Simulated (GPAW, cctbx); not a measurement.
# ScSi2: deformation density and structure factors from DFT

Aim: compute the bonding part of the density of ScSi2, find which reflections carry it, and see how it biases an ordinary refinement.

The structure was built from the AlB2 structure type, with a starting volume within about 10 % of a database entry's, and then relaxed; it need not be the stable form. All numbers below are calculated.

**1. Relax the structure**

The density hangs on the geometry, so cell and atoms are relaxed first, with the symmetry held. The cutoff is set higher than for the density because stress converges slowly with plane waves.

Settings: GPAW 26.7.0, PBE, 570 eV, 6×6×5 k-points (along the axes of the calculation cell), Fermi–Dirac width 0.1 eV, BFGS to 0.03 eV/Å.

```text
cell
1.0
     3.699701974    0.000000000    0.000000000
    -1.849850987    3.204035896    0.000000000
     0.000000000    0.000000000    4.094053774
Sc Si
1 2
Direct
0.000000000 0.000000000 0.000000000
0.333333333 0.666666667 0.500000000
0.666666667 0.333333333 0.500000000
```

```console
$ OMP_NUM_THREADS=1 mpirun -n 4 gpaw python run.py > gpaw.log
```

```text
BFGS:    0      -15.897863        2.693602
BFGS:    1      -16.091222        2.086530
BFGS:    2      -16.463294        0.954174
BFGS:    3      -16.497982        0.907401
...
BFGS:    7      -16.607067        0.197299
BFGS:    8      -16.611520        0.083666
BFGS:    9      -16.612367        0.006302
cell  4.0295 4.0295 3.6077  90.00 90.00 120.00
volume 50.730 A^3, largest force 0.000 eV/A, largest stress 0.06 GPa
```

The cell moved far, while the k-mesh and basis were chosen for the start, so the final shape may be somewhat biased.

After 9 steps the volume has changed by +4.5 % and the energy by -0.715 eV; the largest stress left is 0.06 GPa. It took 35 s on 4 cores of Arm Neoverse V1 (shared host), peak memory 0.78 GiB.

Relaxed structure: P6/mmm (no. 191), a = 4.0295 Å, b = 4.0295 Å, c = 3.6077 Å, α = 90.00°, β = 90.00°, γ = 120.00°.

```csv
atom,mult.,x,y,z
Sc1,1,0,0,0
Si1,2,1/3,2/3,1/2
```

**2. The all-electron density**

X-rays see the whole electron density, so the PAW density is rebuilt with its core regions. Subtracting spherical free atoms from the same code cancels the cores and leaves the deformation density Δρ, the part due to bonding.

Settings: PBE, 450 eV, 7×7×7 k-points, Fermi–Dirac width 0.1 eV; primitive cell of 3 atoms.

```console
$ OMP_NUM_THREADS=1 mpirun -n 4 gpaw python run.py > gpaw.log
```

```text
|iter:   1|       0s |  -16.665624 | +0.84 |       |
|iter:   2|       1s |  -16.655135 | -1.06 | -1.24 |
|iter:   3|       1s |  -16.568772 | -1.12 | -1.28 |
...
|iter:   8|       2s |  -16.571637c| -6.46 | -4.02c|
|iter:   9|       2s |  -16.571637c| -7.29 | -5.10c|
|iter:  10|       2s |  -16.571637c| -8.25c| -5.76c|
```

```text
grid (36, 40, 40)  electrons 49.000  moved by bonding 0.435 e
deformation density beyond 0.5 A of the nuclei: max 0.089, min -0.093 e/A^3
atom        x       y       z   Voronoi charge  moment
Sc1    0.0000  0.0000  0.0000      0.181       0.00
Si2    0.5000  0.3333  0.6667     -0.090       0.00
Si3    0.5000  0.6667  0.3333     -0.090       0.00
mean inner potential of superposed free atoms 19.224 V
total magnetic moment 0.000 muB
```

Deformation density in a plane through the shortest contact of the Si atom at the origin, in 0.01 e/Å³ (clipped at ±99); x from -1.6 to 3.9 Å, y from 2.4 down to -2.4 Å:

```text
 -5   .  -4  -1   2   2   1   0   0   1   2   2  -1  -4   .  -5
  .   .   .  -5   0   1   0  -1  -1   0   1   0  -5   .   .   .
 -5   .  -3   0   2   2   1   0   0   1   2   2   0  -3   .  -5
 -2  -1   4   8   6   2   1   1   1   1   2   6   8   4  -1  -2
  1   4   7   6   1  -2  -1   3   3  -1  -2   1   6   7   4   1
  1   2   1  -3   .  -5  -2   5   5  -2  -5   .  -3   1   2   1
  1   1  -3  -6   .   .  -2   7   7  -2   .   .  -6  -3   1   1
  1   2   1  -3   .  -5  -2   5   5  -2  -5   .  -3   1   2   1
  1   4   7   6   1  -2  -1   3   3  -1  -2   1   6   7   4   1
 -2  -1   4   8   6   2   1   1   1   1   2   6   8   4  -1  -2
 -5   .  -3   0   2   2   1   0   0   1   2   2   0  -3   .  -5
  .   .   .  -5   0   1   0  -1  -1   0   1   0  -5   .   .   .
 -5   .  -4  -1   2   2   1   0   0   1   2   2  -1  -4   .  -5
```

Atoms in or within 0.15 Å of the plane: Si (3.5, -2.0), Si (3.5, 2.0), Si (0.0, 0.0), Si (2.3, 0.0), Si (-1.2, -2.0), Si (-1.2, 2.0) Å. Dots mark points within about 0.45 Å of a nucleus; large values next to them are atomic features.

Si gains most (-0.09 e) and Sc loses most (+0.18 e), as electronegativity suggests. Such charges fall far short of formal ones, since overlapping free atoms already put density on their neighbours. Along the shortest contact from the Si atom at the map's origin, Si–Si at 2.33 Å, Δρ is +0.09 e/Å³ at the midpoint: a bond charge, the mark of covalency. At the midpoints of other shortest contacts it is +0.01 (Sc–Si, 2.94 Å) e/Å³. Point values carry grid noise of about 0.01 e/Å³. The run needed 10 iterations, 5.9 s.

**3. Structure factors**

The Fourier components of Δρ, added to those of the free atoms, give the static X-ray structure factors; the Mott–Bethe relation turns them into the Fourier components V of the potential that fast electrons feel.

```text
static structure factors of the conventional cell: F in electrons, V (Mott-Bethe) in volts
   h  k  l      d  |F| table  |F| free   |F| DFT   change   |V| free  |V| DFT  change %
   0  0  1  3.6077     5.107     5.167     5.385    0.219     2.156    1.899    -11.9
   1  0  0  3.4896     5.923     5.888     5.849   -0.040     1.223    1.267      3.6
   1  0  1  2.5083    24.841    24.827    24.772   -0.055     5.782    5.814      0.5
   1  1  0  2.0147    31.551    31.540    31.351   -0.189     6.404    6.473      1.1
   0  0  2  1.8038    30.007    29.992    29.868   -0.124     5.588    5.625      0.7
   1  1  1  1.7590     4.004     4.001     3.830   -0.171     0.838    0.886      5.7
   2  0  0  1.7448     4.378     4.378     4.545    0.167     0.721    0.675     -6.4
   1  0  2  1.6024     4.033     4.045     4.046    0.001     0.686    0.685     -0.0
   2  0  1  1.5708    20.004    19.996    19.908   -0.089     3.345    3.364      0.6
   1  1  2  1.3439    25.730    25.710    25.725    0.016     3.801    3.798     -0.1
   2  1  0  1.3190     3.224     3.261     3.205   -0.056     0.588    0.597      1.5
   2  0  2  1.2541     3.034     3.074     3.092    0.017     0.558    0.555     -0.4
   2  1  1  1.2388    17.326    17.327    17.345    0.018     2.450    2.448     -0.1
   0  0  3  1.2026     4.162     4.099     4.183    0.084     0.379    0.368     -2.9
```

The largest X-ray change is +0.22 e on 001, 4.2 % of |F|. For electrons V goes as (Z − F)/g², so a change of F counts against Z − F, which is small at low angle and wherever the atoms' terms cancel: |V| of 001 moves by -11.9 % (2.16 to 1.90 V) against +4.2 % in |F|. The last three rows still change by up to 0.08 e; the table stops while the angles are still low. The tabulated Hartree–Fock atoms differ from the free DFT atoms by up to 0.06 e, so the choice of reference atom matters too.

**4. The functional ladder**

The same geometry is run with other functionals, to see whether the bonding signal is larger than the spread between approximations. Free atoms are LDA for LDA and PBE otherwise; meta-GGAs and hybrids keep PBE cores. Any other changed setting is in the row's label.

| run | ΔF 001 (e) | ΔF 110 (e) | ΔF 111 (e) | q(Si) (e) | moved (e) | time |
| --- | --- | --- | --- | --- | --- | --- |
| PBE | +0.219 | -0.189 | -0.171 | -0.090 | 0.435 | 5.9 s |
| LDA | +0.217 | -0.184 | -0.169 | -0.088 | 0.425 | 5.6 s |
| revPBE | +0.217 | -0.194 | -0.180 | -0.094 | 0.460 | 5.9 s |
| r2SCAN | +0.248 | -0.216 | -0.198 | -0.115 | 0.499 | 29 s |
| PBE 300 eV | +0.220 | -0.191 | -0.170 | -0.092 | 0.429 | 5.2 s |
| PBE 650 eV | +0.218 | -0.190 | -0.171 | -0.091 | 0.437 | 8.5 s |
| PBE 3×3×3 | +0.285 | -0.173 | -0.161 | -0.109 | 0.457 | 4.4 s |
| PBE 150 eV (unsound) | +0.241 | -0.207 | -0.158 | -0.101 | 0.437 | 3.8 s |

At the base's settings ΔF(001) spans +0.217 to +0.248 e, a spread of 14 % of the PBE value; over the three listed reflections the spread is at most 17 %, so sign and size hold across the functionals. The run marked unsound (cutoff far too low) misses ΔF(001) by 0.022 e. Times are from shared hosts.

**5. What a spherical-atom refinement makes of it**

Routine crystallography fits spherical atoms. To see the bias, intensities are simulated from tabulated atoms plus the DFT change ΔF, so that bonding alone can misfit (3324 reflections of the full sphere, merged to the counts below, to 0.4 Å, 0.5 % proportional noise plus counting noise, assumed isotropic U as listed, Δρ smeared by the mean U) and refined with cctbx over different ranges.

```csv
range,data,R1,GooF,U Sc1 (true 0.0104),U Si1 (true 0.0118),largest shift (Å),"Δρ max, min (e/Å³)"
all data,206,0.0048,1.40,0.0104,0.0117,0.0000,"0.09, -0.10"
"low resolution, d > 0.84",32,0.0038,2.56,0.0103,0.0116,0.0000,"0.06, -0.05"
"high order, d < 0.75",165,0.0054,1.02,0.0104,0.0118,0.0000,"0.09, -0.07"
"occupancies free, d > 0.7",49,0.0040,2.12,0.0105,0.0116,0.0000,"0.07, -0.06"
```

With all data GooF is 1.40, so the misfit of spherical atoms stands above the noise; the top residual peak lies 1.27 Å from Si and 1.27 Å from Si, between them. No U is off by more than 3 s.u. at low resolution. Symmetry fixes every coordinate, so the shifts are zero by construction. With Sc1 held at 1 and the scale free, the other occupancies refine to Si1 0.997(0.002), within three s.u. of full.

**6. Answer**

Bonding moves 0.43 e in the primitive cell of ScSi2 and changes the structure factors of the conventional cell in the table above by at most 0.22 e (001, 4.2 %), and among reflections above 2 % of the strongest by up to 4.3 % (111). The shortest bond, Si–Si, has Δρ = +0.09 e/Å³ at its midpoint, a covalent bond charge. At the base's settings ΔF(001) spans +0.217 to +0.248 e, a spread of 14 % of the PBE value; over the three listed reflections the spread is at most 17 %, so sign and size hold across the functionals. With all data GooF is 1.40, so the misfit of spherical atoms stands above the noise. Limits: static density, frozen cores, no spin–orbit coupling.

[Outputs are excerpts: Python notices, other lines and further rows are left out; steps that failed or that the build refused (PBEsol, TPSS) are not shown.]

[Logs are printed without paths, hosts, clocks, repeated set-up lines and the standing remarks that a program may print on its own settings, such as how far it seeks lower states.]
